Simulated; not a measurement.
# How settings change the result for (7,7) carbon nanotube (84 atoms), part 2 of 2

One fixed geometry of (7,7) carbon nanotube (84 atoms) is solved on a ladder of settings. A setting counts as converged where the r.m.s. difference of forces stays under 1 % of the r.m.s. force.

Kohn-Sham DFT, PBE+D3(BJ), PAW (set soft_2), plane waves.

So far. Step 4 (Cutoff 250 eV): Forces differ from the reference by 108 meV/Å r.m.s., 43 % of their size, far over a tolerance of 1 %; the energy by +539 meV/atom. The setting is coarser than the default on purpose.

In doubt: Bader basins on short bonds can need a finer grid (step 2), which bears on Bader charges.

## (5) Dispersion D4

One dispersion term is swapped for another; the reference holds D3(BJ). Such a term doesn't depend on the density, so the levels stay.

This step: Kohn-Sham DFT, PBE+D4, PAW (set soft_2), plane waves.

input.yaml reads:

```yaml
crystal:
  lattice:
    - [18.38784, 0.0, 0.0]
    - [0.0, 18.46734, 0.0]
    - [0.0, 0.0, 7.28146]
  atoms:
    [... the 84 atom lines of step 2 ...]
kpoints:
  mp_grid: { grid: [1, 1, 2] }
hamiltonian:
  xc: pbe
  dispersion: d4
scf:
  occupations: { method: gaussian, width: 0.025 }
output:
  forces: true
  populations: intrinsic
  dos:
    method: { smearing: { sigma: 0.08 } }
    de: 0.1
    projected: { site_lists: { C: [C] } }
  eigenvalues: true
```

The run is started by

```sh
$ dft run input.yaml --threads 4 --pin off --max-ram 8192MiB --backend cpu --events-out ev --progress --plain --runs-dir out
```

Numbers of over 12 decimals in the logs are rounded to 6 here.

The program printed:

```text
[...]
Crystal: 84 atoms, lattice volume = 2472.598 Å³
Basis set: ecut = 420 eV, 48293 PW (Γ), exchange–correlation on 250×250×100 points (8 copies of the dense FFT grid, shifted against one another)
Bands: 252, of which v1, the nominal top of the filled ones, is band 168 counted from 1 (167 counted from 0)
Symmetry: 24 space group operations
[...]
k-points: 2
[...]
SCF iter   1: F=—  HF=-21078.897556 eV  |F-HF|=—  |Δ(HF+E_count)|=         —  Δρ=2.71e-3  dr2=2.94e-1  ethr=1.77e-3  ⟨swp⟩=9.5  Hψ=2895  notcnv=0  defer=98
[...]
SCF iter   7: F=—  HF=-21078.905071 eV  |F-HF|=—  |Δ(HF+E_count)|=   1.31e-6  Δρ=3.06e-6  dr2=6.03e-7  ethr=6.81e-10  ⟨swp⟩=2.0  Hψ=616  notcnv=0  defer=156
SCF iter   8: F=-21078.905071 eV  HF=-21078.905071 eV  |F-HF|=6.20e-9  |Δ(HF+E_count)|=   7.30e-8  Δρ=7.20e-7  dr2=1.89e-8  ethr=2.98e-11  ⟨swp⟩=27.0  Hψ=4772  notcnv=0
SCF 1 converged in 8 iterations: F = -21078.905071 eV  dr2 = 1.89e-8
[...]
SCF converged after 8 iterations
Free energy (F): -21078.905071 eV
[...]
Internal energy: -21078.905071 eV  (E = F + TS)
E sigma→0 (E₀):  -21078.905071 eV
Fermi energy:    -0.755659 eV
[...]
Σ components = -21078.905071   (vs F -21078.905071, Δ=0.00e0)
--- Forces (eV/Å), atoms counted from 1 ---
  atom   1  C      0.27704954    -0.31154410     0.00000000
  atom   2  C      0.11367092     0.39553098    -0.00000000
  atom   3  C      0.38090063    -0.15203133     0.00000000
  atom   4  C     -0.06711994     0.40265221     0.00000000
[...]
atom  84  C      0.27704954     0.31154410     0.00000000
  max |Σ_I F_I| component: 4.44e-16 eV/Å
--- Band table (eV) ---
[...]
--- intrinsic populations: 84 sites ---
  site symbol       q [e]
     0      C      4.0000
     1      C      4.0000
     2      C      4.0000
[...]
83      C      4.0000
  spilling = 0.000000 (of n_electrons = 336.000000)
```

The job ended after 47 s (4 threads of Arm Neoverse V2, shared host; peak memory 5.9 GiB; 3 min of CPU time).

Forces differ from the reference by 17 meV/Å r.m.s., 7.0 % of their size.

## (6) Γ point alone

Dropping to Γ tests how far the cell itself samples the zone.

This step: Kohn-Sham DFT, PBE+D3(BJ), PAW (set soft_2), plane waves.

input.yaml, the sections that differ from step 5:

```yaml
kpoints:
  mp_grid: { grid: [1, 1, 1] }
hamiltonian:
  xc: pbe
  dispersion: d3bj
output:
  forces: true
  populations: intrinsic
  dos:
    method: { smearing: { sigma: 0.1 } }
    de: 0.1
    projected: { site_lists: { C: [C] } }
  eigenvalues: true
# crystal, scf: as in step 5
```

The program printed:

```text
[...]
Crystal: 84 atoms, lattice volume = 2472.598 Å³
Basis set: ecut = 420 eV, 48293 PW (Γ), exchange–correlation on 250×250×100 points (8 copies of the dense FFT grid, shifted against one another)
Bands: 252, of which v1, the nominal top of the filled ones, is band 168 counted from 1 (167 counted from 0)
Symmetry: 24 space group operations
[...]
k-points: 1
[...]
SCF iter   1: F=—  HF=-21072.008330 eV  |F-HF|=—  |Δ(HF+E_count)|=         —  Δρ=3.30e-3  dr2=3.75e-1  ethr=1.77e-3  ⟨swp⟩=8.0  Hψ=1320  notcnv=0  defer=59
[...]
SCF iter   8: F=-21071.981255 eV  HF=-21071.981255 eV  |F-HF|=2.02e-8  |Δ(HF+E_count)|=   7.52e-7  Δρ=1.29e-6  dr2=7.16e-8  ethr=2.98e-11  ⟨swp⟩=39.0  Hψ=2662  notcnv=0
SCF 1 converged in 8 iterations: F = -21071.981255 eV  dr2 = 7.16e-8
[...]
SCF converged after 8 iterations
Free energy (F): -21071.981255 eV
[...]
Internal energy: -21071.981255 eV  (E = F + TS)
E sigma→0 (E₀):  -21071.981255 eV
Fermi energy:    -0.759704 eV
[...]
--- Forces (eV/Å), atoms counted from 1 ---
  atom   1  C      0.31412498    -0.35842499     0.00000000
  atom   2  C      0.12744500     0.45307208    -0.00000000
  atom   3  C      0.43459883    -0.17734668    -0.00000000
  atom   4  C     -0.07924946     0.46054085     0.00000000
  atom   5  C      0.46649835     0.02601001    -0.00000000
  atom   6  C     -0.27062865     0.38369763    -0.00000000
  atom   7  C      0.41946957     0.22583677    -0.00000000
  atom   8  C     -0.41946957     0.22583677     0.00000000
  atom   9  C      0.27062865     0.38369763    -0.00000000
  atom  10  C     -0.46649835     0.02601001     0.00000000
  atom  11  C      0.07924946     0.46054085     0.00000000
  atom  12  C     -0.43459883    -0.17734668    -0.00000000
  atom  13  C     -0.12744500     0.45307208    -0.00000000
  atom  14  C     -0.31412498    -0.35842499    -0.00000000
[...]
atom  83  C      0.12744500    -0.45307208    -0.00000000
  atom  84  C      0.31412498     0.35842499    -0.00000000
  max |Σ_I F_I| component: 8.33e-16 eV/Å
--- Band table (eV) ---
[...]
--- intrinsic populations: 84 sites ---
  site symbol       q [e]
     0      C      4.0000
     1      C      4.0000
     2      C      4.0000
[...]
83      C      4.0000
  spilling = -0.000000 (of n_electrons = 336.000000)
```

Run time: 21 s. Hardware: 4 threads; peak memory 2 GiB.

Forces differ from the reference by 28 meV/Å r.m.s., 11 % of their size, far over a tolerance of 1 %; the energy by +62 meV/atom. The setting is coarser than the default on purpose.

## (7) Functional revPBE+D3(BJ)

This functional strengthens the gradient correction of exchange, which tends to weaken binding against PBE. Besides, the parameters of the dispersion term change with the functional.

This step: Kohn-Sham DFT, revPBE+D3(BJ), PAW (set soft_2), plane waves.

input.yaml, the sections that differ from step 6:

```yaml
kpoints:
  mp_grid: { grid: [1, 1, 2] }
hamiltonian:
  xc: revpbe
  dispersion: d3bj
output:
  forces: true
  populations: true
  dos:
    method: { smearing: { sigma: 0.08 } }
    de: 0.1
    projected: { site_lists: { C: [C] } }
  eigenvalues: true
# crystal, scf: as in step 6
```

The program printed:

```text
[...]
Crystal: 84 atoms, lattice volume = 2472.598 Å³
Basis set: ecut = 420 eV, 48293 PW (Γ), exchange–correlation on 250×250×100 points (8 copies of the dense FFT grid, shifted against one another)
Bands: 252, of which v1, the nominal top of the filled ones, is band 168 counted from 1 (167 counted from 0)
Symmetry: 24 space group operations
[...]
k-points: 2
[...]
SCF iter   1: F=—  HF=-21166.487704 eV  |F-HF|=—  |Δ(HF+E_count)|=         —  Δρ=3.12e-3  dr2=3.29e-1  ethr=1.77e-3  ⟨swp⟩=10.0  Hψ=3051  notcnv=0  defer=98
[...]
SCF iter   8: F=—  HF=-21166.511182 eV  |F-HF|=—  |Δ(HF+E_count)|=   6.35e-7  Δρ=1.58e-6  dr2=3.38e-7  ethr=1.76e-9  ⟨swp⟩=2.0  Hψ=416  notcnv=0  defer=156
SCF iter   9: F=-21166.511182 eV  HF=-21166.511182 eV  |F-HF|=2.83e-9  |Δ(HF+E_count)|=   2.21e-8  Δρ=3.75e-7  dr2=4.85e-9  ethr=2.98e-11  ⟨swp⟩=29.0  Hψ=4399  notcnv=0
SCF 1 converged in 9 iterations: F = -21166.511182 eV  dr2 = 4.85e-9
[...]
SCF converged after 9 iterations
Free energy (F): -21166.511182 eV
[...]
Internal energy: -21166.511182 eV  (E = F + TS)
E sigma→0 (E₀):  -21166.511182 eV
Fermi energy:    -0.654298 eV
[...]
Σ components = -21166.511182   (vs F -21166.511182, Δ=0.00e0)
--- Forces (eV/Å), atoms counted from 1 ---
  atom   1  C      0.36436324    -0.30708981     0.00000000
  atom   2  C      0.19477480     0.42856148    -0.00000000
  atom   3  C      0.45750251    -0.10938923    -0.00000000
  atom   4  C     -0.00809975     0.46765561     0.00000000
[...]
atom  84  C      0.36436324     0.30708981     0.00000000
  max |Σ_I F_I| component: 8.33e-16 eV/Å
--- Band table (eV) ---
[...]
--- Löwdin populations: 84 sites ---
  site symbol       q [e]
     0      C      3.9560
     1      C      3.9560
     2      C      3.9560
[...]
83      C      3.9560
  spilling = 0.011007 (of n_electrons = 336.000000)
```

Run time: 46 s. Hardware: 4 threads; peak memory 5.9 GiB.

Forces differ from the reference by 33 meV/Å r.m.s., 13 % of their size.

## (8) The ladder side by side

Each row is set against the plane-wave reference (Kohn-Sham DFT, PBE+D3(BJ), PAW (set soft_2), plane waves; r.m.s. force component 0.249 eV/Å). Energies are set beside the reference only for runs with its functional, potentials and electron count. Times are for 4 threads of Arm Neoverse V2, shared host. The reference's time includes Bader charges, ELF and grids, which some other runs skip.

| run | Δ force, r.m.s. (meV/Å) | share of r.m.s. force (%) | Δ energy (meV/atom) | cycles | time | host memory (GiB) |
| --- | --- | --- | --- | --- | --- | --- |
| reference | - | - | - | 8 | 4.6 min | 5.9 |
| cutoff 350 eV | 1.92 | 0.772 | 26.4 | 8 | 33 s | 4.6 |
| cutoff 250 eV | 108 | 43.4 | 539 | 8 | 20 s | 2.9 |
| dispersion D4 | 17.5 | 7.03 | - | 8 | 47 s | 5.9 |
| Γ point alone | 28.0 | 11.3 | 62.0 | 8 | 21 s | 2.0 |
| functional revPBE+D3(BJ) | 33.1 | 13.3 | - | 9 | 46 s | 5.9 |

## (9) What the reference run shows

The comparisons rest on this run, so its electronic structure is set out here.

Length of the force by element:

| element | coordination | atoms | mean length of the force (eV/Å) | spread | least | most |
| --- | --- | --- | --- | --- | --- | --- |
| C | all | 84 | 0.431 | 0.0034 | 0.428 | 0.437 |

The mean of these charges, 0.043 e, is only the charge that the projection spills.

Löwdin charges by element (they lack the spilled electrons, 0.043 e an atom on average):

| element | coordination | atoms | mean charge (e) | spread | least | most |
| --- | --- | --- | --- | --- | --- | --- |
| C | all | 84 | 0.0435 | 0 | 0.0435 | 0.0435 |

Bader charges by element:

| element | coordination | atoms | mean Bader charge (e) | spread | least | most |
| --- | --- | --- | --- | --- | --- | --- |
| C | all | 84 | 0 | 1.0e-4 | -1.0e-4 | 1.0e-4 |

States in the cell by windows of 1 eV, zero at the Fermi level; the larger projections on atomic orbitals stand beside the total:

| from (eV) | to (eV) | total | C p |
| --- | --- | --- | --- |
| -10 | -9 | 6.2 | 5.0 |
| -9 | -8 | 28.1 | 24.2 |
| -8 | -7 | 33.1 | 30.4 |
| -7 | -6 | 32.2 | 30.9 |
| -6 | -5 | 24.5 | 23.5 |
| -5 | -4 | 27.0 | 26.4 |
| -4 | -3 | 17.6 | 17.5 |
| -3 | -2 | 22.4 | 22.3 |
| -2 | -1 | 5.8 | 5.7 |
| -1 | 0 | 2.2 | 2.2 |
| 0 | 1 | 2.9 | 2.8 |
| 1 | 2 | 13.1 | 12.5 |
| 2 | 3 | 19.5 | 17.8 |
| 3 | 4 | 17.0 | 9.5 |
| 4 | 5 | 25.0 | 6.3 |

Between -21 and -10 eV lie 137 more states.

The levels nearest the highest filled one (over half full), pooled over k-points and spins:

| level less the highest filled one (eV) | occupation |
| --- | --- |
| -1.05 | 2 |
| -1.05 | 2 |
| -1.05 | 2 |
| -1.05 | 2 |
| 0 | 2 |
| 0 | 2 |
| 0.247 | 0 |
| 0.247 | 0 |
| 1.21 | 0 |
| 1.21 | 0 |
| 1.21 | 0 |
| 1.21 | 0 |

Valence density in the cb plane at fractional x = 0.247, with atoms of C within 0.2 Å of it. It is the smooth field of the valence electrons, not physical close to the nuclei.

Ten even steps from '_' (0.0 e/Å³) to '@' (2.0 e/Å³), each cell a mean:
```
________________________________________
________________________________________
________________________________________
________________________________________
________________________________________
________________________________________
________________________________________
______..____________..__________....____
__..::--::..____..::--::..____..----..__
..::++##**--....--**##++::..::==**##==::
##%%%%##%%%%%%%%%%%%##%%%%%%%%%%%%%%%%%%
@@**--..::==@@@@++::..::**@@%%==::..--##
@@##==----**@@@@**--::==##@@%%++----++%%
**##%%%%%%%%****##%%%%%%##**##%%%%%%%%##
__..==**++::....::==**==..__..--++++--..
__....::::..____..::::::..____..::::..__
________________________________________
________________________________________
________________________________________
________________________________________
________________________________________
________________________________________
________________________________________
________________________________________
```
Columns run along c (7.3 Å), rows up along b (18.5 Å). Atoms in or near the plane, at fractional coordinates: C at (0.17, 0.57), C at (0.34, 0.54), C at (0.01, 0.46), C at (0.17, 0.43), C at (0.51, 0.57), C at (0.67, 0.54), C at (0.34, 0.46), C at (0.51, 0.43), C at (0.84, 0.57), C at (0.01, 0.54), C at (0.67, 0.46), C at (0.84, 0.43).

Electrostatic potential energy in the cb plane at fractional x = 0.247, with atoms of C within 0.2 Å of it. With pseudopotentials it is smooth inside the atoms' cores, unlike the true potential.

Ten even steps from '0' (-55 eV) to '9' (3 eV), each cell a mean:
```
99999999999999999999
99999999999999999999
99999999999999999999
99999999999999999999
99999999999999999999
99999999999999999999
99999999999999999999
99999999999999999999
99888999988899998889
88534788842588873368
13412421431341242243
14888622688851378873
02777500477730167772
45301544510254440045
98756899865689985579
99888999988899998899
99999999999999999999
99999999999999999999
99999999999999999999
99999999999999999999
99999999999999999999
99999999999999999999
99999999999999999999
99999999999999999999
```
Columns run along c (7.3 Å; values clipped at the 3rd and 97th percentile), rows up along b (18.5 Å). Atoms in or near the plane, at fractional coordinates: C at (0.17, 0.57), C at (0.34, 0.54), C at (0.01, 0.46), C at (0.17, 0.43), C at (0.51, 0.57), C at (0.67, 0.54), C at (0.34, 0.46), C at (0.51, 0.43), C at (0.84, 0.57), C at (0.01, 0.54), C at (0.67, 0.46), C at (0.84, 0.43).

Löwdin charges run from +0.04 to +0.04 e, about a mean that is the spilled charge alone. Mean Bader charges: C -0.00 e. Within 0.4 eV of the Fermi level the largest share is C p (100 % of the projected weight).

## (10) Local order

These statistics describe the geometry on which the runs were made.

Normalised to the volume that the atoms fill. Pair distribution function in bins of 0.1 Å:

| r (Å) | total |
| --- | --- |
| 1.35 | 0.00 |
| 1.45 | 13.10 |
| 1.55 | 0.00 |
| 1.65 | 0.00 |
| 1.75 | 0.00 |
| 1.85 | 0.00 |
| 1.95 | 0.00 |
| 2.05 | 0.00 |
| 2.15 | 0.00 |
| 2.25 | 0.00 |
| 2.35 | 0.00 |
| 2.45 | 9.03 |
| 2.55 | 0.00 |
| 2.65 | 0.00 |
| 2.75 | 1.15 |
| 2.85 | 2.22 |
| 2.95 | 0.00 |
| 3.05 | 0.00 |
| 3.15 | 0.00 |
| 3.25 | 0.00 |
| 3.35 | 0.00 |
| 3.45 | 0.00 |
| 3.55 | 0.00 |
| 3.65 | 2.66 |
| 3.75 | 1.28 |
| 3.85 | 0.00 |
| 3.95 | 0.00 |
| 4.05 | 1.07 |
| 4.15 | 2.03 |
| 4.25 | 0.00 |
| 4.35 | 0.00 |
| 4.45 | 0.00 |
| 4.55 | 0.00 |
| 4.65 | 0.00 |
| 4.75 | 1.59 |
| 4.85 | 1.51 |
| 4.95 | 0.00 |
| 5.05 | 1.39 |
| 5.15 | 0.00 |
| 5.25 | 0.32 |
| 5.35 | 0.00 |
| 5.45 | 0.00 |
| 5.55 | 0.57 |
| 5.65 | 0.00 |

Bonds by pair of elements; cutoffs follow the first minimum of g(r), held within bounds set by covalent radii, and pairs that aren't listed don't count as bonded:

| pair A-B | cutoff (Å) | bonds | mean length (Å) | spread (Å) | shortest (Å) | B about A | A about B |
| --- | --- | --- | --- | --- | --- | --- | --- |
| C-C | 1.82 | 126 | 1.40 | 0 | 1.40 | 3 | 3 |

How many atoms have how many bonded neighbours:

| element | mean | 3 |
| --- | --- | --- |
| C | 3 | 84 |

The first peak of g(r) lies near 1.43 Å. With the cutoffs above, all C atoms have 3 bonded neighbours.

A closer look about C1, which bears the longest force: 13 atoms, nearest first, numbered in the order of the input, with positions taken from that point.

| atom | x | y | z | distance (Å) | bonds | Löwdin charge (e) | Fx | Fy | Fz (eV/Å) |
| --- | --- | --- | --- | --- | --- | --- | --- | --- | --- |
| C1 | 0.00 | 0.00 | 0.00 | 0.00 | 3 | 0.04 | 0.31 | -0.31 | 0.00 |
| C2 | -0.16 | 0.68 | -1.21 | 1.40 | 3 | 0.04 | 0.14 | 0.41 | 0.00 |
| C28 | 0.00 | -1.40 | 0.00 | 1.40 | 3 | 0.04 | 0.31 | 0.31 | 0.00 |
| C30 | -0.16 | 0.68 | 1.21 | 1.40 | 3 | 0.04 | 0.14 | 0.41 | 0.00 |
| C3 | -0.76 | 1.95 | -1.21 | 2.42 | 3 | 0.04 | 0.41 | -0.14 | 0.00 |
| C31 | -0.76 | 1.95 | 1.21 | 2.42 | 3 | 0.04 | 0.41 | -0.14 | 0.00 |
| C83 | -0.16 | -2.08 | -1.21 | 2.42 | 3 | 0.04 | 0.14 | -0.41 | 0.00 |
| C27 | -0.16 | -2.08 | 1.21 | 2.42 | 3 | 0.04 | 0.14 | -0.41 | 0.00 |
| C57 | 0.00 | 0.00 | -2.43 | 2.43 | 3 | 0.04 | 0.31 | -0.31 | 0.00 |
| C29 | 0.00 | 0.00 | 2.43 | 2.43 | 3 | 0.04 | 0.31 | -0.31 | 0.00 |
| C4 | -1.20 | 2.49 | 0.00 | 2.77 | 3 | 0.04 | -0.05 | 0.43 | 0.00 |
| C84 | 0.00 | -1.40 | -2.43 | 2.80 | 3 | 0.04 | 0.31 | 0.31 | 0.00 |
| C56 | 0.00 | -1.40 | 2.43 | 2.80 | 3 | 0.04 | 0.31 | 0.31 | 0.00 |

The column of bonds counts only the pairs C-C within 1.82 Å; other neighbours, such as metal atoms beside each other in a compound, aren't counted, and periodic images can show an atom twice.

## (11) Summary of results

* free energy per atom: -250.9189 eV/atom
* r.m.s. force component: 0.249 eV/Å
* wall time of the 6 DFT runs: 7.3 min

In words: No finished run tests a higher cutoff or a denser k-mesh on its own, so convergence there is open. Of the numerical variants, cutoff 350 eV (0.77 %) stays within 1 % of the reference; Γ point alone (11 %) and cutoff 250 eV (43 %) lie over 1 %. Among the changes of functional, dispersion, potentials or spin set against this reference, functional revPBE+D3(BJ) moves the forces most, by 33 meV/Å r.m.s. (13 %).

No gap is quoted: a carbon tube of such indices can be metallic, and the k-points needn't hold the crossing of its bands. With the cutoffs above, all C atoms have 3 bonded neighbours.

What to keep in mind: The geometry was minimised with a classical potential and isn't relaxed at this level: its force components are 0.25 eV/Å r.m.s.

[Logs are printed without paths, hosts, clocks, repeated set-up lines and the standing remarks that a program may print on its own settings, such as how far it seeks lower states.]

[Hosts, paths, dates, database ids (printed as entryN), source tags and the programs' standing remarks are cut or masked in the printed files.]
